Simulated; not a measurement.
# CrGe2N4 monolayer in a perpendicular field, part 2 of 4

Aim: how the CrGe2N4 monolayer screens a field along its normal, and what the field does to its bands. A positive field points along +c.

Plane-wave DFT, PBE-D3(BJ), built-in PAW (set soft_1); PAW set soft_1 (the session's first sound run).

So far. Step 2 (Relaxing the slab): The lattice constant a goes from 3.020 to 2.941 Å.

## 3. Atoms held, field 0

A sawtooth potential applies the field, turning back in the middle of the vacuum. With the dipole correction the typed value is the field outside the slab. The induced dipole is small, so the SCF threshold is tight.

The cell differs from the one that the last finished run ended in (c 44.756 → 25.349 Å).

Input file input.yaml:

```yaml
crystal:
  lattice:
    - [2.9413389184, 0.0, 0.0]
    - [-1.4706694592, 2.5472742245, 0.0]
    - [0.0, 0.0, 25.3489480519]
  atoms:
    - { symbol: "N", position: [0.0, 0.0, 0.3550443191] }
    - { symbol: Ge, position: [0.3333333333, 0.6666666667, 0.3816628772] }
    - { symbol: "N", position: [0.3333333333, 0.6666666667, 0.4557628884] }
    - { symbol: Cr, position: [0.0, 0.0, 0.5] }
    - { symbol: "N", position: [0.3333333333, 0.6666666667, 0.5442371116] }
    - { symbol: Ge, position: [0.3333333333, 0.6666666667, 0.6183371228] }
    - { symbol: "N", position: [0.0, 0.0, 0.6449556809] }
kpoints:
  mp_grid: { grid: [18, 18, 1] }
  band_path:
    path: [[0, 0, 0], [0.5, 0, 0], [0.33333333, 0.33333333, 0], [0, 0, 0]]
    npoints: 16
hamiltonian:
  xc: pbe
  dispersion: d3bj
  pseudopotentials: { kind: paw, paw: { folder: soft_1 } }
scf:
  occupations: { method: fermi_dirac, width: 0.02585 }
  convergence: { dr2_threshold: 1.0e-10 }
efield:
  axis: 3
  dipole_correction: true
  ramp_position: 0.97
  ramp_width: 0.06
  amplitude: 0
output:
  dos: { projected: true, e_range: [-6, 5] }
  bader: true
  write_potential: true
  write_density: true
  volumetric_format: npy
  elf: true
```

The run is started by

```sh
> dft run input.yaml --threads 4 --pin off --max-ram 6144MiB --backend cpu --events-out ev --progress --plain --runs-dir out
```

Numbers of over 12 decimals in the logs are rounded to 6 here.

The log of the run:

```text
[...]
Crystal: 7 atoms, lattice volume = 189.924 Å³
Basis set: ecut = 420 eV, 3673 PW (Γ)
Bands: 38, of which v1, the nominal top of the filled ones, is band 31 counted from 1 (30 counted from 0)
Symmetry: 6 space group operations
k-points: 37 of 324 (time reversal used)
[...]
SCF iter   1: F=—  HF=-13518.024901 eV  |F-HF|=—  |Δ(HF+E_count)|=         —  Δρ=1.71e-1  dr2=6.40e1  ethr=3.10e-3  p=-0.000 e·Å  D=-7.52e-15 V/Å  ΔV_dip=0.00 eV  dr2_dipole=8.90e-8  V_vac-E_F(+/−)=5.24/5.24 eV  ⟨swp⟩=10.2  Hψ=7105  notcnv=0
efield: sawtooth ramp at fractional position 0.9700 (set: `efield.ramp_position`, or a place that a band, a saddle search or an elastic batch's reference lends), width 0.0600; the density the first Hamiltonian is built on has a dipole p = -0.000 e·Å; the dipole correction subtracts the counter field D = -7.52e-15 V/Å, which shifts the + side's vacuum level by +0.00 eV against the − side's; the planar-averaged density in the ramp window peaks in size at 1.3e-5 e/Å³
[...]
SCF iter   2: F=—  HF=-13574.297258 eV  |F-HF|=—  |Δ(HF+E_count)|=    5.63e1  Δρ=4.78e-1  dr2=4.45e2  ethr=3.10e-3  p=0.000 e·Å  D=1.08e-4 V/Å  ΔV_dip=-0.00 eV  dr2_dipole=1.78e-5  V_vac-E_F(+/−)=3.76/3.76 eV  ⟨swp⟩=6.7  Hψ=5256  notcnv=0  defer=68  recentre
[...]
SCF iter  17: F=-13505.459129 eV  HF=-13505.459129 eV  |F-HF|=5.64e-11  |Δ(HF+E_count)|=   1.53e-9  Δρ=1.63e-7  dr2=4.52e-11  ethr=1.00e-12  p=0.000 e·Å  D=1.19e-7 V/Å  ΔV_dip=-0.00 eV  dr2_dipole=1.37e-13  V_vac-E_F(+/−)=5.74/5.74 eV  ⟨swp⟩=12.3  Hψ=6058  notcnv=0
SCF 1 converged in 17 iterations: F = -13505.459129 eV  dr2 = 4.52e-11
[...]
NSCF: frozen V_eff on 49 k-points
efield: sawtooth ramp at fractional position 0.9700 (kept from the solve that this one continues, or follows in the run), width 0.0600; the density the first Hamiltonian is built on has a dipole p = 0.000 e·Å; the dipole correction subtracts the counter field D = 1.19e-7 V/Å, which shifts the + side's vacuum level by -0.00 eV against the − side's; the planar-averaged density in the ramp window peaks in size at 1.4e-5 e/Å³
[...]
SCF converged after 17 iterations
Free energy (F): -13505.459129 eV
[...]
Internal energy: -13505.458988 eV  (E = F + TS)
E sigma→0 (E₀):  -13505.459058 eV
Entropy (-TS):   -0.000140 eV (-0.020 meV/atom)
Fermi energy:    1.210712 eV
Dipole field:    D = -0.000000 V/Å  (p = -0.000000 e·Å, saw-weighted, corrected)
Work function:   Φ+ = 5.7445 eV   Φ− = 5.7445 eV
Levels:          The Fermi level and band energies are counted from a zero that moves with the ramp; work functions are not
[...]
--- Band table (eV; the first three rows and the last of 37) ---
  k-point 0: bands = [... 27 lower, -1.0290, -1.0290, -0.4126, 1.0803, 3.0137, 3.0137, 3.2996, 3.2996, ... 3 higher]
  k-point 1: bands = [... 27 lower, -1.1498, -1.0781, -0.3249, 1.0883, 2.9186, 3.0672, 3.1009, 3.2600, ... 3 higher]
  k-point 2: bands = [... 27 lower, -1.3372, -1.2148, -0.2599, 1.0214, 2.7680, 2.8860, 3.1461, 3.2122, ... 3 higher]
  k-point 36: bands = [... 27 lower, -2.4118, -1.1885, -0.7062, 0.3727, 1.3030, 2.5845, 3.3482, 3.5436, ... 3 higher]
--- Bader charges: 7 sites ---
  site symbol  charge [e]  shift [e]
     0      N     -1.4788     0.0223
     1     Ge      1.9852     0.0287
     2      N     -1.2845     0.0081
     3     Cr      1.5562     0.0034
     4      N     -1.2845     0.0081
     5     Ge      1.9852     0.0287
     6      N     -1.4788     0.0223
  estimated error of the sums over rays = 5.8e-4 e
```

Wall time 56 s (4 threads of Arm Neoverse N1, shared host); peak memory 0.65 GiB; 3.7 min of CPU time.

The column dr2 measures how far the density is from self-consistency, as an energy; F and HF (Harris–Foulkes) agree once it is small.

This step gave:

```
energy at zero smearing            : -13505.4591 eV
dipole along the normal            : -4.11e-7 e·Å
gap along the path                 : 0.2162 eV
smallest direct gap along the path : 0.9303 eV
ionisation energy, upper face      : 5.868 eV
electron affinity, upper face      : 5.652 eV
gap, the smaller of path and mesh  : 0.2146 eV
```

Running mean over a fixed 2.7 Å (it still follows the layers) of the planar mean; the ramp of the sawtooth is left out. The electron's electrostatic potential energy less the Fermi level by z:

```csv
z (Å),electron's electrostatic potential energy less the Fermi level (eV)
4,5.74
5,5.74
6,5.73
7,5.33
8,-0.108
9,-6.07
10,-7.68
11,-6.04
12,-7.51
13,-8.55
14,-6.21
15,-7.25
16,-7.07
17,-2.54
18,4.34
19,5.70
20,5.74
21,5.74
22,5.74
```

The density of states has structure finer than the step of the table below, so its rows give means over 0.2 eV, whole bins alone (the curve runs from -6 to 2.08 eV). Peaks (eV: height): -5.45: 8.13, -3.66: 8.65, -3.24: 8.84, -3.11: 8.98, -2.72: 8.53, -1.04: 18.5, 1.17: 8.27.

Table of density of states by energy, zero at the Fermi level of the run, which the smearing sets inside the gap; means over each step:

```csv
energy (eV),density of states (states/eV a cell)
-5.8,1.92
-5.6,2.51
-5.4,4.92
-5.2,3.55
-5.0,5.34
-4.8,3.72
-4.6,2.90
-4.4,3.12
-4.2,3.75
-4.0,3.26
-3.8,3.42
-3.6,4.14
-3.4,4.58
-3.2,7.26
-3.0,5.87
-2.8,6.82
-2.6,5.70
-2.4,4.14
-2.2,3.47
-2.0,2.00
-1.8,0.979
-1.6,1.40
-1.4,0.835
-1.2,9.8e-5
-1.0,6.50
-0.8,1.27
-0.6,0.660
-0.4,0.562
-0.2,0.819
0.0,0.0104
0.2,0.701
0.4,1.12
0.6,1.73
0.8,2.29
1.0,3.36
1.2,5.12
1.4,3.59
1.6,4.10
1.8,3.13
```

Projected DOS per atom over height of the atomic layer and energy from the Fermi level. Layers: N Ge N Cr N Ge N from below.

Ten even steps from '0' (0.00 states/eV) to '9' (3.48 states/eV), each cell a mean:
```
0015100
0016100
0018100
0005000
0003000
0000000
0001000
0001000
0009000
0000000
0000000
2010102
3022203
3043403
2032302
1022201
1012101
1011101
2011102
1022201
1021201
0010100
```
Columns: height of the atomic layer (Å) from 9 to 16.3 (not evenly spaced); rows upwards: energy from the Fermi level (eV) from -5.96 to 2.05.

The electronic bands at the labelled points (eV, zero at the Fermi level of the run, which the smearing sets inside the gap):

```csv
point,band 28,band 29,band 30,band 31,band 32,band 33,band 34,band 35
Γ,-2.24,-2.24,-1.62,-0.13,1.80,1.80,2.09,2.09
halfway,-3.05,-2.96,-1.81,-0.77,1.33,1.43,1.61,2.52
M,-2.67,-2.53,-2.37,-1.02,0.71,0.76,2.20,2.97
halfway,-3.17,-2.50,-2.21,-0.99,0.39,1.10,2.13,2.64
K,-3.62,-2.40,-1.92,-0.84,0.09,1.37,2.14,2.33
halfway,-2.91,-2.67,-1.90,-0.93,1.17,1.32,1.57,2.71
Γ,-2.24,-2.24,-1.62,-0.13,1.80,1.80,2.09,2.09
```

Valence density in the ca plane at fractional y = 0.667, with atoms of Ge and N within 0.2 Å of it. It is the smooth field of the valence electrons, not physical close to the nuclei.

Ten steps, logarithmic in the rise over the least value, from '0' (0 e/Å³) to '9' (33 e/Å³), each cell a mean:
```
00000000000011211000011121100001122100000000
00000000000011211000011221100001122100000000
00000000000011221111121111211111221100000000
00000000000001355212332112333224532100000000
00000000000001598423554213454337972100000000
00000000000001599524554213554337973100000000
00000000000001355222343112343224642100000000
00000000000001221111121111221111221100000000
```
Columns run along c (16.0 Å, from fractional 0.16 to 0.79 of the cell), rows up along a (2.9 Å). Atoms in or near the plane, at fractional coordinates: Ge at (0.38, 0.33), N at (0.46, 0.33), N at (0.54, 0.33), Ge at (0.62, 0.33).

ELF in the ca plane at fractional y = 0.667, with atoms of Ge and N within 0.2 Å of it. It is the smooth field of the valence electrons, not physical close to the nuclei.

Ten even steps from '0' (0.00) to '9' (0.79), each cell a mean:
```
00000000000000000146787631012112212210246887
00000000000000000146887631012112212210146887
00000000000000000024666543357731147753345665
00000000000000000001343234799972399996433443
00000000000000000000232324994683495598322231
00000000000000000000231424993583494498323231
00000000000000000001243234799982399996422332
00000000000000000023566543368741158853345665
```
Columns run along c (16.0 Å, from fractional 0.05 to 0.68 of the cell), rows up along a (2.9 Å). Atoms in or near the plane, at fractional coordinates: Ge at (0.38, 0.33), N at (0.46, 0.33), N at (0.54, 0.33), Ge at (0.62, 0.33).

Electrostatic potential energy in the ca plane at fractional y = 0.667, with atoms of Ge and N within 0.2 Å of it. With pseudopotentials it is smooth inside the atoms' cores, unlike the true potential.

Ten even steps from '0' (-37 eV) to '9' (7 eV), each cell a mean:
```
99999999999998878889987546899988778999999999
99999999999998878889987546899988878999999999
99999999999998655788888767888876567899999999
99999999999986433477436887436753335899999999
99999999999985344353002785001544434799999999
99999999999985344353002785001544444799999999
99999999999986333466326887325753335899999999
99999999999998655688888777888875557899999999
```
Columns run along c (16.0 Å, from fractional 0.16 to 0.79 of the cell; values clipped at the 3rd and 97th percentile), rows up along a (2.9 Å). Atoms in or near the plane, at fractional coordinates: Ge at (0.38, 0.33), N at (0.46, 0.33), N at (0.54, 0.33), Ge at (0.62, 0.33).

The gap is 0.21 eV, with the valence edge 5.87 eV and the conduction edge 5.65 eV under the upper vacuum level.

## 4. Single point, field 0.03 V/Å

input.yaml: that of step 3 with these lines changed.

```diff
@@ -30,6 +30,4 @@
   ramp_width: 0.06
-  amplitude: 0
+  amplitude: 0.03
 output:
-  dos: { projected: true, e_range: [-6, 5] }
-  bader: true
   write_potential: true
@@ -37,2 +35 @@
   volumetric_format: npy
-  elf: true
```

The log of the run:

```text
[...]
Crystal: 7 atoms, lattice volume = 189.924 Å³
Basis set: ecut = 420 eV, 3673 PW (Γ)
Bands: 38, of which v1, the nominal top of the filled ones, is band 31 counted from 1 (30 counted from 0)
Symmetry: 6 space group operations
k-points: 37 of 324 (time reversal used)
[...]
k-point 0: bands = [... 27 lower, -1.0290, -1.0290, -0.4127, 1.0802, 3.0136, 3.0136, 3.2995, 3.2995, ... 3 higher]
  k-point 1: bands = [... 27 lower, -1.1498, -1.0781, -0.3249, 1.0883, 2.9186, 3.0672, 3.1009, 3.2600, ... 3 higher]
  k-point 2: bands = [... 27 lower, -1.3372, -1.2148, -0.2599, 1.0214, 2.7679, 2.8861, 3.1460, 3.2122, ... 3 higher]
  k-point 36: bands = [... 27 lower, -2.4118, -1.1887, -0.7061, 0.3727, 1.3029, 2.5845, 3.3481, 3.5435, ... 3 higher]
[key lines of the parts left out:]
SCF converged after 17 iterations
Free energy (F): -13505.459283 eV
Fermi energy:    1.210696 eV
Dipole field:    D = 0.009809 V/Å  (p = 0.010296 e·Å, saw-weighted, corrected)
```

Elapsed: 30 s, on 4 threads; peak memory 0.62 GiB; 2 min of CPU time.

The dipole is 0.0103 e·Å, and the gap 0.215 eV.

## 5. Atoms held, field -0.03 V/Å

input.yaml: that of step 4 with these lines changed.

```diff
@@ -30,3 +30,3 @@
   ramp_width: 0.06
-  amplitude: 0.03
+  amplitude: -0.03
 output:
```

The log of the run:

```text
[...]
Crystal: 7 atoms, lattice volume = 189.924 Å³
Basis set: ecut = 420 eV, 3673 PW (Γ)
Bands: 38, of which v1, the nominal top of the filled ones, is band 31 counted from 1 (30 counted from 0)
Symmetry: 6 space group operations
k-points: 37 of 324 (time reversal used)
[...]
k-point 0: bands = [... 27 lower, -1.0290, -1.0290, -0.4127, 1.0802, 3.0136, 3.0136, 3.2995, 3.2995, ... 3 higher]
  k-point 1: bands = [... 27 lower, -1.1498, -1.0781, -0.3249, 1.0883, 2.9186, 3.0672, 3.1009, 3.2600, ... 3 higher]
  k-point 2: bands = [... 27 lower, -1.3372, -1.2148, -0.2599, 1.0214, 2.7679, 2.8861, 3.1460, 3.2122, ... 3 higher]
  k-point 36: bands = [... 27 lower, -2.4118, -1.1887, -0.7061, 0.3727, 1.3029, 2.5845, 3.3481, 3.5435, ... 3 higher]
[key lines of the parts left out:]
SCF converged after 18 iterations
Free energy (F): -13505.459283 eV
Fermi energy:    1.210697 eV
Dipole field:    D = -0.009807 V/Å  (p = -0.010293 e·Å, saw-weighted, corrected)
```

Run time: 31 s. Hardware: 4 threads; peak memory 0.62 GiB.

The dipole is -0.0103 e·Å, and the gap 0.215 eV.

## 6. Single point, field 0.15 V/Å

input.yaml: that of step 5 with these lines changed.

```diff
@@ -28,5 +28,5 @@
   dipole_correction: true
-  ramp_position: 0.97
-  ramp_width: 0.06
-  amplitude: -0.03
+  ramp_position: 0.9373
+  ramp_width: 0.1254
+  amplitude: 0.15
 output:
```

The log of the run:

```text
[...]
Crystal: 7 atoms, lattice volume = 189.924 Å³
Basis set: ecut = 420 eV, 3673 PW (Γ)
Bands: 38, of which v1, the nominal top of the filled ones, is band 31 counted from 1 (30 counted from 0)
Symmetry: 6 space group operations
k-points: 37 of 324 (time reversal used)
[...]
k-point 0: bands = [... 27 lower, -1.0280, -1.0280, -0.4129, 1.0799, 3.0130, 3.0130, 3.2991, 3.2991, ... 3 higher]
  k-point 1: bands = [... 27 lower, -1.1498, -1.0772, -0.3252, 1.0880, 2.9174, 3.0665, 3.1005, 3.2597, ... 3 higher]
  k-point 2: bands = [... 27 lower, -1.3374, -1.2140, -0.2602, 1.0211, 2.7660, 2.8865, 3.1450, 3.2122, ... 3 higher]
  k-point 36: bands = [... 27 lower, -2.4122, -1.1931, -0.7020, 0.3722, 1.3024, 2.5840, 3.3476, 3.5428, ... 3 higher]
[key lines of the parts left out:]
SCF converged after 17 iterations
Free energy (F): -13505.462989 eV
Fermi energy:    1.210286 eV
Dipole field:    D = 0.049035 V/Å  (p = 0.051467 e·Å, saw-weighted, corrected)
```

Run time: 32 s. Hardware: 4 threads; peak memory 0.62 GiB; 2.1 min of CPU time.

The dipole is 0.0515 e·Å, and the gap 0.214 eV.

## 7. Single point, field 0.25 V/Å

input.yaml: that of step 6 with these lines changed.

```diff
@@ -30,3 +30,3 @@
   ramp_width: 0.1254
-  amplitude: 0.15
+  amplitude: 0.25
 output:
```

The log of the run:

```text
[...]
Crystal: 7 atoms, lattice volume = 189.924 Å³
Basis set: ecut = 420 eV, 3673 PW (Γ)
Bands: 38, of which v1, the nominal top of the filled ones, is band 31 counted from 1 (30 counted from 0)
Symmetry: 6 space group operations
k-points: 37 of 324 (time reversal used)
[...]
k-point 0: bands = [... 27 lower, -1.0261, -1.0261, -0.4134, 1.0794, 3.0118, 3.0118, 3.2984, 3.2984, ... 3 higher]
  k-point 1: bands = [... 27 lower, -1.1497, -1.0754, -0.3257, 1.0875, 2.9152, 3.0652, 3.0997, 3.2590, ... 3 higher]
  k-point 2: bands = [... 27 lower, -1.3377, -1.2126, -0.2607, 1.0204, 2.7625, 2.8873, 3.1432, 3.2120, ... 3 higher]
  k-point 36: bands = [... 27 lower, -2.4129, -1.2012, -0.6946, 0.3712, 1.3015, 2.5830, 3.3466, 3.5414, ... 3 higher]
[key lines of the parts left out:]
SCF converged after 18 iterations
Free energy (F): -13505.469851 eV
Fermi energy:    1.209521 eV
Dipole field:    D = 0.081732 V/Å  (p = 0.085785 e·Å, saw-weighted, corrected)
```

Wall time 33 s (4 threads); peak memory 0.63 GiB.

The dipole is 0.0858 e·Å, and the gap 0.214 eV.

## 8. Atoms held, field -0.25 V/Å

input.yaml: that of step 7 with these lines changed.

```diff
@@ -30,4 +30,6 @@
   ramp_width: 0.1254
-  amplitude: 0.25
+  amplitude: -0.25
 output:
+  dos: { projected: true, e_range: [-6, 5] }
+  bader: true
   write_potential: true
@@ -35 +37,2 @@
   volumetric_format: npy
+  elf: true
```

The log of the run:

```text
[...]
Crystal: 7 atoms, lattice volume = 189.924 Å³
Basis set: ecut = 420 eV, 3673 PW (Γ)
Bands: 38, of which v1, the nominal top of the filled ones, is band 31 counted from 1 (30 counted from 0)
Symmetry: 6 space group operations
k-points: 37 of 324 (time reversal used)
[...]
k-point 36: bands = [... 27 lower, -2.4129, -1.2012, -0.6946, 0.3712, 1.3015, 2.5830, 3.3466, 3.5414, ... 3 higher]
--- Bader charges: 7 sites ---
  site symbol  charge [e]  shift [e]
     0      N     -1.4710     0.0223
     1     Ge      1.9855     0.0287
     2      N     -1.2831     0.0081
     3     Cr      1.5562     0.0034
     4      N     -1.2859     0.0081
     5     Ge      1.9848     0.0287
     6      N     -1.4866     0.0223
  estimated error of the sums over rays = 6.1e-4 e
[key lines of the parts left out:]
SCF converged after 18 iterations
Free energy (F): -13505.469851 eV
Fermi energy:    1.209521 eV
Dipole field:    D = -0.081733 V/Å  (p = -0.085786 e·Å, saw-weighted, corrected)
```

The job ended after 57 s (4 threads; peak memory 0.63 GiB; 3.7 min of CPU time).

The dipole is -0.0858 e·Å, and the gap 0.214 eV.

## 9. Response, atoms held

This step: plane-wave DFT, PBE-D3(BJ), built-in PAW (set soft_1); response to a field along the normal, atoms held; PAW set soft_1.

The dipoles give the slope, and the difference of two potentials shows where the field is screened.

Numbers from this step:

```
equivalent conductor thickness p/(ε₀AE) : 8.287 Å
distance between the outer atoms        : 7.349 Å
```

The dipole of the cell by applied field:

```csv
applied field (V/Å),dipole of the cell (e·Å)
-0.250,-0.0858
-0.030,-0.0103
0.000,-4.1e-7
0.030,0.0103
0.150,0.0515
0.250,0.0858
```

Local field over the applied field, running mean. From the potentials at -0.03 and 0.03 V/Å; running mean over 2.5 Å. Table of local field over applied field by z:

```csv
z (Å),local field over applied field
4.5,1.000
5.0,0.999
5.5,0.996
6.0,0.985
6.5,0.956
7.0,0.881
7.5,0.745
8.0,0.579
8.5,0.401
9.0,0.259
9.5,0.172
10.0,0.134
10.5,0.123
11.0,0.117
11.5,0.0989
12.0,0.0705
12.5,0.0525
13.0,0.0562
13.5,0.0786
14.0,0.107
14.5,0.118
15.0,0.127
15.5,0.140
16.0,0.193
16.5,0.296
17.0,0.454
17.5,0.631
18.0,0.792
18.5,0.910
19.0,0.968
19.5,0.990
20.0,0.997
20.5,0.999
21.0,1.000
```

The induced electron density oscillates, so the rows of the table below give means over windows of 0.5 Å about each position, cut where the curve ends. Its maxima inside the range that stand out by 2 % of the span (Å: e/Å³ per V/Å): 8.31: 0.00390, 9.29: 0.00173, 10.70: 0.00104, 11.55: 0.00169, 13.24: 4.7e-4, 14.08: 4.0e-4, 15.49: 0.00197, 16.48: -6.0e-4. Its minima: 8.87: 5.9e-4, 9.86: -0.00197, 11.27: -4.0e-4, 12.25: -4.8e-4, 13.80: -0.00169, 14.65: -0.00104, 16.05: -0.00173, 17.04: -0.0039.

Electrons, planar mean, per unit field. Table of induced electron density by z; means over each step:

```csv
z (Å),induced electron density (e/Å³ per V/Å)
4.5,1.4e-6
5.0,5.2e-6
5.5,1.8e-5
6.0,6.4e-5
6.5,2.1e-4
7.0,6.3e-4
7.5,0.00165
8.0,0.00332
8.5,0.00298
9.0,0.00109
9.5,3.4e-4
10.0,-0.00148
10.5,5.5e-4
11.0,2.9e-4
11.5,9.1e-4
12.0,3.1e-5
12.5,-1.8e-4
13.0,3.2e-4
13.5,-6.1e-4
14.0,-4.1e-4
14.5,-6.6e-4
15.0,3.0e-5
15.5,0.00147
16.0,-0.00106
16.5,-0.00123
17.0,-0.00354
17.5,-0.00284
18.0,-0.00125
18.5,-4.6e-4
19.0,-1.5e-4
19.5,-4.4e-5
20.0,-1.3e-5
20.5,-3.5e-6
21.0,-9.7e-7
```

The smaller of the gaps on the path and on the k-mesh, counted as 0 under 0.03 eV. The gap by applied field:

```csv
applied field (V/Å),gap (eV)
-0.250,0.214
-0.030,0.215
0.000,0.215
0.030,0.215
0.150,0.214
0.250,0.214
```

By hand: between -0.03 and 0.03 V/Å the dipole changes by 0.02059 e·Å, a slope of 0.3431 e·Å²/V. A perfect conductor of thickness t has p = ε₀AEt, so t = 180.95 × 0.3431 / 7.492 = 8.29 Å (e/ε₀ = 180.95 V·Å, A in Å²).

The induced dipole is that of a conductor 8.29 Å thick.

(Part 2 of 4 ends here.)

[Logs are printed without paths, hosts, clocks, repeated set-up lines and the standing remarks that a program may print on its own settings, such as how far it seeks lower states.]

[Hosts, paths, dates, database ids (printed as entryN), source tags and the programs' standing remarks are cut or masked in the printed files.]

[Maps of the electrostatic potential energy from the program leave out the sawtooth potential of an applied field or a dipole correction, so their vacuum need not be flat; planar profiles and work functions include it.]

[The density of states shown here was stored with 400 of the rows of the run's finer table, so its peaks can read low, often by over a quarter, or be missed, and its means over a window can be off by a tenth or more.]
